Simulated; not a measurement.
# How the conductance of HfC/GaN/HfC changes with thickness, part 4 of 6

How fast does the current through HfC/GaN/HfC fall with each added layer? Both electrodes are HfC rock salt(111); the barrier is GaN wurtzite(0001) (whole bilayers). In the first transport cell, after relaxation, the nearest pair of electrode and barrier is C–N at 3.39 Å, at a slant, too long for a bond, at the lower face and C–N at 2.50 Å, along the normal, at the upper one. A gap without bonds adds to the barrier. All share a net of side 3.288 Å, which strains the lower electrode by +0.0 % and the barrier by +2.1 %, against typed lattice constants near PBE's. The first steps treat the bulk electrodes alone.

PBE DFT, plane waves, PAW files (the session's first sound run).

So far, transmission at the Fermi level (a spin, zone mean): step 4 (the open system: T(E)) 0.0451. Also channels of the lower lead: step 4 0.25.

The structure was built from a prototype and need not be the compound's stable phase.

### 5. Conductance, atomic planes in the barrier 4, gap between the electrodes 7.72 Å

Level of this step: PBE DFT, plane waves, PAW files; ballistic transmission by layer matching between semi-infinite leads.

System of this step: HfC/GaN/HfC. The cell holds 34 atoms: 16 C, 14 Hf, 2 N and 2 Ga. Its edges and angles: a = 3.288 Å, b = 3.288 Å, c = 58.507 Å, α = 90.0°, β = 90.0°, γ = 120.0°. Regions: left electrode, 15 atoms (8 C and 7 Hf); barrier, 4 atoms (2 N and 2 Ga); right electrode, 15 atoms (8 C and 7 Hf). Vacuum lies along c.

The conductance needs T(E) within ten thermal energies of the Fermi level, on steps under 1.5 kT, and a finer mesh (30×30), since the current can rest on few wavevectors.

Input file input.yaml:

```yaml
crystal:
  lattice:
    - [3.288, 0.0, 0.0]
    - [-1.644, 2.8474915276, 0.0]
    - [0.0, 0.0, 58.5068143623]
  atoms:
    - { symbol: C, position: [0.66666667, 0.33333333, 0.1196441829] }
    - { symbol: Hf, position: [0.0, 0.0, 0.1425986609] }
    - { symbol: C, position: [0.33333333, 0.66666667, 0.1655531389] }
    - { symbol: Hf, position: [0.66666667, 0.33333333, 0.1885076168] }
    - { symbol: C, position: [0.0, 0.0, 0.2114620948] }
    - { symbol: Hf, position: [0.33333333, 0.66666667, 0.2344165728] }
    - { symbol: C, position: [0.66666667, 0.33333333, 0.2573710507] }
    - { symbol: Hf, position: [0.0, 0.0, 0.2803255287] }
    - { symbol: C, position: [0.33333333, 0.66666667, 0.3032800067] }
    - { symbol: Hf, position: [0.66666667, 0.33333333, 0.3262344846] }
    - { symbol: C, position: [0.0, 0.0, 0.3491889626] }
    - { symbol: Hf, position: [0.33333333, 0.66666667, 0.3721434406] }
    - { symbol: C, position: [0.66666667, 0.33333333, 0.3950979185] }
    - { symbol: Hf, position: [0.0, 0.0, 0.4180523965] }
    - { symbol: C, position: [0.33333333, 0.66666667, 0.4327175075] }
    - { symbol: "N", position: [0.66666667, 0.33333333, 0.4808027476] }
    - { symbol: Ga, position: [0.0, 0.0, 0.4862652143] }
    - { symbol: "N", position: [0.0, 0.0, 0.5220522495] }
    - { symbol: Ga, position: [0.66666667, 0.33333333, 0.534353569] }
    - { symbol: C, position: [0.0, 0.0, 0.5646979347] }
    - { symbol: Hf, position: [0.33333333, 0.66666667, 0.5819476035] }
    - { symbol: C, position: [0.66666667, 0.33333333, 0.6049020815] }
    - { symbol: Hf, position: [0.0, 0.0, 0.6278565594] }
    - { symbol: C, position: [0.33333333, 0.66666667, 0.6508110374] }
    - { symbol: Hf, position: [0.66666667, 0.33333333, 0.6737655154] }
    - { symbol: C, position: [0.0, 0.0, 0.6967199933] }
    - { symbol: Hf, position: [0.33333333, 0.66666667, 0.7196744713] }
    - { symbol: C, position: [0.66666667, 0.33333333, 0.7426289493] }
    - { symbol: Hf, position: [0.0, 0.0, 0.7655834272] }
    - { symbol: C, position: [0.33333333, 0.66666667, 0.7885379052] }
    - { symbol: Hf, position: [0.66666667, 0.33333333, 0.8114923832] }
    - { symbol: C, position: [0.0, 0.0, 0.8344468611] }
    - { symbol: Hf, position: [0.33333333, 0.66666667, 0.8574013391] }
    - { symbol: C, position: [0.66666667, 0.33333333, 0.8803558171] }
kpoints:
  mp_grid: { grid: [12, 12, 1] }
scf:
  occupations: { method: fermi_dirac, width: 0.1 }
  max_iter: 150
hamiltonian:
  xc: pbe
output:
  transmission:
    kmesh: [30, 30]
    e_range: [-0.26, 0.27]
    de: 0.0375
    leads: [[6, 8], [26, 28]]
```

Run with:

```bash
$ dft run input.yaml --threads 4 --pin off --max-ram 10240MiB --backend cpu --events-out ev --progress --plain --runs-dir out
```

Numbers of over 12 decimals in the logs are rounded to 6 here.

Output:

```text
[...]
Crystal: 34 atoms, lattice volume = 547.773 Å³
Basis set: ecut = 420 eV, 10911 PW (Γ)
Bands: 279, of which v1, the nominal top of the filled ones, is band 232 counted from 1 (231 counted from 0)
Symmetry: 6 space group operations
[...]
k-points: 19 of 144 (time reversal used)
[...]
SCF iter   1: F=—  HF=-232457.924758 eV  |F-HF|=—  |Δ(HF+E_count)|=         —  Δρ=1.52e-2  dr2=7.20e1  ethr=1.77e-3  ⟨swp⟩=6.4  Hψ=18556  notcnv=0  defer=461
[...]
SCF iter  12: F=-232457.577909 eV  HF=-232457.577909 eV  |F-HF|=2.48e-8  |Δ(HF+E_count)|=   6.52e-8  Δρ=2.03e-6  dr2=4.68e-8  ethr=1.00e-12  ⟨swp⟩=19.9  Hψ=105418  notcnv=80
WARN: k=0: band 62 (counted from 0, ε = -1.8732 eV) has a residual norm of 1.5e-3 eV, above the band table's tolerance of 1.0e-3 eV — the table is cut to the lowest 62 bands at every k-point (every k-point that fell short is listed in the JSON report under bands.dropped, for the SCF that the run reports); to read higher bands, raise scf.n_extra_bands so that they are not the highest bands solved, unless the run also  [...]
SCF 1 converged in 12 iterations: F = -232457.577909 eV  dr2 = 4.68e-8
[...]
transmission: 368 of 3640 steps passed
transmission: 728 of 3640 steps passed
[...]
transmission: 3640 of 3640 steps passed
SCF converged after 12 iterations
Free energy (F): -232457.577909 eV
[...]
Internal energy: -232457.097394 eV  (E = F + TS)
E sigma→0 (E₀):  -232457.337651 eV
Entropy (-TS):   -0.480514 eV (-14.133 meV/atom)
Fermi energy:    12.301026 eV
[...]
--- Band table (eV; the first three rows and the last of 19) ---
[...]
--- Transmission ---
  basis      : 85 plane waves across, 40 finite elements along
  points     : 91, standing for a mesh of 30 x 30
  filling    : by the input's occupations and mesh, since the crystals that have channels conduct as metals do. If one of these is a semiconductor, that mesh has misplaced its level
[...]
filled         : 17.1 meV over the level at which it is neutral
    channels       : 3.400000e-1 a spin
    conductance    : 2.8865e14 S/m² at 300 K; may be off by some 0.0 % by where its bands' edges are placed, 8.2 % from the k-mesh, 2.2 % from the distance to neutral
    slowest decay  : 0.0121 /Å at (0.4333, 0.0667)
[...]
filled         : 10.7 meV over the level at which it is neutral
    channels       : 3.400000e-1 a spin
[...]
slowest decay  : 0.0030 /Å at (0.1000, 0.0333)
  junction   : crystal 0 to crystal 1, 16.26 to 41.96 Å
    transmission   : 1.036012e-1 a spin
    conductance    : 8.5821e13 S/m² at 300 K (1.0348e14 on every other point, 8.5670e13 on every other energy)
    error estimate : 0.2 % from the energy spacing and 4.2 % from band edges of the leads and from resonances (wavevectors taken as independent; lower de), 21.1 % from the k-mesh, 67.6 % from the steps of its leads' Hamiltonians or their offsets (lay more layers), 1.5 % from the distance to neutral
    resistance     : 8.1722e-3 Ω µm² beyond half of each lead's own
```

Run time: 5.2 min. Hardware: 4 threads of Arm Neoverse V2, shared host; peak memory 4.3 GiB.

This step gave:

```yaml
free_energy: -232457.5779 eV
fermi_energy: 12.30 eV
transmission_at_the_fermi_level_a_spin_zone_mean: 0.1036
channels_of_the_lower_lead: 0.34
channels_of_the_upper_lead: 0.34
potential_step_in_the_lower_lead: 59.9 meV
ballistic_conductance_of_the_lower_lead: 2.89e14 S/m²
potential_step_in_the_upper_lead: 48.2 meV
ballistic_conductance_of_the_upper_lead: 2.86e14 S/m²
junction_conductance: 8.58e13 S/m²
error_estimates_by_source_in_the_log_s_order: 0.2, 4.2, 21.1, 67.6, 1.5 %
resistance_area_product_beyond_the_leads: 0.008172 Ω um²
```

One spin. Table of transmission, zone mean by energy, zero at the Fermi level:

| energy (eV) | transmission, zone mean |
| --- | --- |
| -0.260 | 0.106 |
| -0.223 | 0.107 |
| -0.185 | 0.0993 |
| -0.147 | 0.0912 |
| -0.110 | 0.101 |
| -0.072 | 0.0982 |
| -0.035 | 0.102 |
| 0.003 | 0.104 |
| 0.040 | 0.110 |
| 0.077 | 0.106 |
| 0.115 | 0.103 |
| 0.152 | 0.0993 |
| 0.190 | 0.107 |
| 0.228 | 0.0964 |
| 0.265 | 0.0923 |

One spin. Table of open channels, zone mean by energy, zero at the Fermi level:

```
energy (eV)  lower lead  upper lead
     -0.260       0.307       0.307
     -0.223        0.32        0.32
     -0.185       0.307       0.307
     -0.147       0.287        0.32
     -0.110       0.307       0.307
     -0.072        0.32        0.32
     -0.035        0.32       0.333
      0.003        0.34        0.34
      0.040       0.373       0.373
      0.077       0.373       0.373
      0.115       0.387       0.387
      0.152       0.387       0.387
      0.190       0.433       0.433
      0.228        0.44       0.447
      0.265       0.453        0.44
```

Transmission over k1 and k2. At 0.0025 eV from the Fermi level.

Values, 12 rows by 16 columns, each cell a mean:
```
0.112 0.184 0.143 0.036 0.000 0.000 0.018 0.173 0.281 0.004 0.000 0.000 0.000 0.000 0.000 0.000
0.001 0.261 0.214 0.182 0.007 0.000 0.023 0.260 0.135 0.248 0.000 0.000 0.000 0.000 0.000 0.000
0.000 0.000 0.111 0.338 0.339 0.000 0.000 0.228 0.449 0.111 0.000 0.000 0.000 0.000 0.000 0.000
0.000 0.000 0.000 0.033 0.157 0.091 0.000 0.000 0.272 0.008 0.000 0.000 0.000 0.000 0.000 0.000
0.001 0.094 0.064 0.003 0.000 0.000 0.296 0.490 0.339 0.011 0.000 0.000 0.020 0.124 0.017 0.000
0.196 0.333 0.166 0.329 0.317 0.091 0.493 0.780 0.771 0.533 0.044 0.281 0.417 0.266 0.155 0.229
0.013 0.020 0.239 0.258 0.186 0.000 0.022 0.498 0.786 0.812 0.110 0.000 0.167 0.148 0.328 0.058
0.000 0.000 0.000 0.000 0.000 0.000 0.000 0.000 0.164 0.165 0.022 0.000 0.000 0.000 0.000 0.000
0.000 0.000 0.000 0.000 0.000 0.000 0.001 0.185 0.400 0.008 0.000 0.248 0.309 0.038 0.000 0.000
0.000 0.000 0.000 0.000 0.000 0.000 0.034 0.359 0.347 0.041 0.000 0.033 0.268 0.216 0.264 0.000
0.000 0.000 0.000 0.000 0.000 0.000 0.006 0.113 0.202 0.296 0.000 0.000 0.026 0.280 0.203 0.107
0.097 0.001 0.000 0.000 0.000 0.000 0.000 0.017 0.273 0.027 0.000 0.000 0.000 0.005 0.033 0.180
```
Columns: k1 (b1) from -0.5 to 0.467; rows upwards: k2 (b2) from -0.5 to 0.467.

G = 8.6e13 S/m² (1/G = 0.0117 Ω µm²). The largest error estimate is 68 %, from the leads' potential steps. In the worse lead the potential repeats within 60 meV, which the program flags as too much for a lead, so G carries that doubt. By hand, Landauer's formula with T at one energy: G = (e²/h) ΣT / A = 3.874e-5 S × 0.207 / 9.363 Å² = 8.6e13 S/m², with T summed over both spins. The printed value averages T over the Fermi window and is 1.0 times this.

### 6. Conductance, 38 atoms

System of this step: HfC/GaN/HfC. The cell holds 38 atoms: 16 C, 14 Hf, 4 N and 4 Ga. Its edges and angles: a = 3.288 Å, b = 3.288 Å, c = 63.638 Å, α = 90.0°, β = 90.0°, γ = 120.0°. Regions: left electrode, 15 atoms (8 C and 7 Hf); barrier, 8 atoms (4 N and 4 Ga); right electrode, 15 atoms (8 C and 7 Hf). Vacuum lies along c.

Barrier layers are added or taken out in the middle, and the relaxed faces stay.

Input file input.yaml:

```yaml
crystal:
  lattice:
    - [3.288, 0.0, 0.0]
    - [-1.644, 2.8474915276, 0.0]
    - [0.0, 0.0, 63.6377410628]
  atoms:
    - { symbol: C, position: [0.66666667, 0.33333333, 0.1099976191] }
    - { symbol: Hf, position: [0.0, 0.0, 0.131101344] }
    - { symbol: C, position: [0.33333333, 0.66666667, 0.1522050689] }
    - { symbol: Hf, position: [0.66666667, 0.33333333, 0.1733087938] }
    - { symbol: C, position: [0.0, 0.0, 0.1944125187] }
    - { symbol: Hf, position: [0.33333333, 0.66666667, 0.2155162436] }
    - { symbol: C, position: [0.66666667, 0.33333333, 0.2366199685] }
    - { symbol: Hf, position: [0.0, 0.0, 0.2577236934] }
    - { symbol: C, position: [0.33333333, 0.66666667, 0.2788274183] }
    - { symbol: Hf, position: [0.66666667, 0.33333333, 0.2999311432] }
    - { symbol: C, position: [0.0, 0.0, 0.3210348682] }
    - { symbol: Hf, position: [0.33333333, 0.66666667, 0.3421385931] }
    - { symbol: C, position: [0.66666667, 0.33333333, 0.363242318] }
    - { symbol: Hf, position: [0.0, 0.0, 0.3843460429] }
    - { symbol: C, position: [0.33333333, 0.66666667, 0.3978287485] }
    - { symbol: "N", position: [0.66666667, 0.33333333, 0.442037015] }
    - { symbol: Ga, position: [0.0, 0.0, 0.4470590588] }
    - { symbol: "N", position: [0.0, 0.0, 0.479960689] }
    - { symbol: Ga, position: [0.66666667, 0.33333333, 0.4881746457] }
    - { symbol: "N", position: [0.66666667, 0.33333333, 0.5200334042] }
    - { symbol: Ga, position: [0.0, 0.0, 0.5290388526] }
    - { symbol: "N", position: [0.0, 0.0, 0.5605877919] }
    - { symbol: Ga, position: [0.66666667, 0.33333333, 0.5718972918] }
    - { symbol: C, position: [0.0, 0.0, 0.5997950791] }
    - { symbol: Hf, position: [0.33333333, 0.66666667, 0.6156539571] }
    - { symbol: C, position: [0.66666667, 0.33333333, 0.636757682] }
    - { symbol: Hf, position: [0.0, 0.0, 0.6578614069] }
    - { symbol: C, position: [0.33333333, 0.66666667, 0.6789651318] }
    - { symbol: Hf, position: [0.66666667, 0.33333333, 0.7000688568] }
    - { symbol: C, position: [0.0, 0.0, 0.7211725817] }
    - { symbol: Hf, position: [0.33333333, 0.66666667, 0.7422763066] }
    - { symbol: C, position: [0.66666667, 0.33333333, 0.7633800315] }
    - { symbol: Hf, position: [0.0, 0.0, 0.7844837564] }
    - { symbol: C, position: [0.33333333, 0.66666667, 0.8055874813] }
    - { symbol: Hf, position: [0.66666667, 0.33333333, 0.8266912062] }
    - { symbol: C, position: [0.0, 0.0, 0.8477949311] }
    - { symbol: Hf, position: [0.33333333, 0.66666667, 0.868898656] }
    - { symbol: C, position: [0.66666667, 0.33333333, 0.8900023809] }
kpoints:
  mp_grid: { grid: [12, 12, 1] }
scf:
  occupations: { method: fermi_dirac, width: 0.1 }
  max_iter: 150
hamiltonian:
  xc: pbe
output:
  transmission:
    kmesh: [30, 30]
    e_range: [-0.26, 0.27]
    de: 0.0375
    leads: [[6, 8], [30, 32]]
```

Output:

```text
[...]
Crystal: 38 atoms, lattice volume = 595.812 Å³
Basis set: ecut = 420 eV, 11853 PW (Γ)
Bands: 300, of which v1, the nominal top of the filled ones, is band 250 counted from 1 (249 counted from 0)
Symmetry: 6 space group operations
[...]
k-points: 19 of 144 (time reversal used)
[...]
SCF iter   1: F=—  HF=-240793.430891 eV  |F-HF|=—  |Δ(HF+E_count)|=         —  Δρ=1.57e-2  dr2=9.92e1  ethr=1.77e-3  ⟨swp⟩=6.4  Hψ=20356  notcnv=0  defer=516
[...]
SCF iter  13: F=-240793.053260 eV  HF=-240793.053260 eV  |F-HF|=4.94e-8  |Δ(HF+E_count)|=   1.12e-8  Δρ=1.79e-6  dr2=5.43e-8  ethr=2.00e-11  ⟨swp⟩=18.3  Hψ=33745  notcnv=0
SCF 1 converged in 13 iterations: F = -240793.053260 eV  dr2 = 5.43e-8
[...]
transmission: 422 of 4186 steps passed
transmission: 840 of 4186 steps passed
[...]
transmission: 4186 of 4186 steps passed
SCF converged after 13 iterations
Free energy (F): -240793.053260 eV
[...]
Internal energy: -240792.480338 eV  (E = F + TS)
E sigma→0 (E₀):  -240792.766799 eV
Entropy (-TS):   -0.572923 eV (-15.077 meV/atom)
Fermi energy:    12.057360 eV
[...]
--- Band table (eV; the first three rows and the last of 19) ---
  k-point 0: bands = [... 246 lower, 12.6870, 12.6870, 12.8888, 13.0037, 13.2311, 13.2311, 13.2333, 13.2333, ... 46 higher]
  k-point 1: bands = [... 246 lower, 12.4282, 12.4311, 12.6011, 12.6666, 12.7184, 12.7196, 12.9585, 12.9994, ... 46 higher]
  k-point 2: bands = [... 246 lower, 11.9831, 12.0239, 12.2170, 12.2980, 12.3869, 12.3870, 12.4784, 12.5550, ... 46 higher]
  k-point 18: bands = [... 246 lower, 11.4216, 11.4218, 11.6628, 11.8874, 11.8876, 11.8976, 12.1678, 12.2906, ... 46 higher]
--- Transmission ---
  basis      : 85 plane waves across, 46 finite elements along
  points     : 91, standing for a mesh of 30 x 30
[...]
filled         : 15.8 meV over the level at which it is neutral
    channels       : 3.400000e-1 a spin
[...]
slowest decay  : 0.0135 /Å at (0.4333, 0.0667)
[...]
filled         : 10.1 meV over the level at which it is neutral
    channels       : 3.533333e-1 a spin
[...]
slowest decay  : 0.0179 /Å at (0.4333, 0.0667)
  junction   : crystal 0 to crystal 1, 16.26 to 47.10 Å
    transmission   : 5.627976e-2 a spin
[...]
resistance     : 1.8210e-2 Ω µm² beyond half of each lead's own
```

The job ended after 5.2 min (4 threads; peak memory 4.8 GiB; 20 min of CPU time).

This step gave:

```
free energy                                         : -240793.0533 eV
Fermi energy                                        : 12.06 eV
transmission at the Fermi level (a spin, zone mean) : 0.05628
channels of the upper lead                          : 0.3533
potential step in the lower lead                    : 60.3 meV
ballistic conductance of the lower lead             : 2.88e14 S/m²
potential step in the upper lead                    : 48.6 meV
junction conductance                                : 4.61e13 S/m²
error estimates by source, in the log's order       : 0.1, 1.9, 20.5, 96.6, 0 %
resistance-area product beyond the leads            : 0.01821 Ω um²
```

One spin. Transmission, zone mean against energy, zero at the Fermi level:

```
energy (eV)  transmission, zone mean
     -0.260                   0.0366
     -0.223                   0.0331
     -0.185                   0.0375
     -0.147                   0.0522
     -0.110                   0.0513
     -0.072                   0.0595
     -0.035                   0.0516
      0.003                   0.0563
      0.040                   0.0579
      0.077                   0.0520
      0.115                   0.0402
      0.152                   0.0272
      0.190                   0.0196
      0.228                   0.0136
      0.265                   0.0135
```

One spin. Table of open channels, zone mean by energy, zero at the Fermi level:

```
energy (eV)  lower lead  upper lead
     -0.260       0.307        0.32
     -0.223        0.32        0.32
     -0.185       0.307       0.307
     -0.147       0.287        0.32
     -0.110       0.307       0.307
     -0.072        0.32        0.32
     -0.035       0.333       0.333
      0.003        0.34       0.353
      0.040       0.373       0.373
      0.077       0.373       0.373
      0.115       0.387       0.387
      0.152       0.387       0.387
      0.190       0.433       0.433
      0.228        0.44       0.447
      0.265       0.453        0.44
```

Transmission over k1 and k2. At 0.0025 eV from the Fermi level.

Ten even steps from '_' (0.000) to '@' (0.897), each cell a mean:
```
__..__________________________..____________________________
__________..______________..________________________________
____________::____________::________________________________
______....__..______________..____::________________________
________..____....__________........________________________
______________..--..__________==..__________________________
__________________==__________==____________________________
____________________________________________________________
________________________++******..__________________________
______....____..________**@@@@@@##::________..__::..________
....__________::--++____**@@@@%%@@%%==____++--....________..
____________..__..________==%%@@@@@@**________..__..__..____
__________....______________::######**______________....____
______________________________........______________________
______________________________::__________::________________
____________________________..++__________--::..____________
____________________________..::..__________::..____________
__________________________::..__..______________........____
__________________________..______..____________::____..____
__________________________________::______________..________
______________________________..____________________________
..____________________________..____________________________
```
Columns: k1 (b1) from -0.5 to 0.467; rows upwards: k2 (b2) from -0.5 to 0.467.

G = 4.6e13 S/m² (1/G = 0.0217 Ω µm²), 0.54 times the step before of this kind, a change inside the error estimates. The largest error estimate is 97 %, from the leads' potential steps. In the worse lead the potential repeats within 60 meV, which the program flags as too much for a lead, so G carries that doubt.

[end of part 4 of 6]

[Logs are printed without paths, hosts, clocks, repeated set-up lines and the standing remarks that a program may print on its own settings, such as how far it seeks lower states.]

[Hosts, paths, dates, database ids (printed as entryN), source tags and the programs' standing remarks are cut or masked in the printed files.]
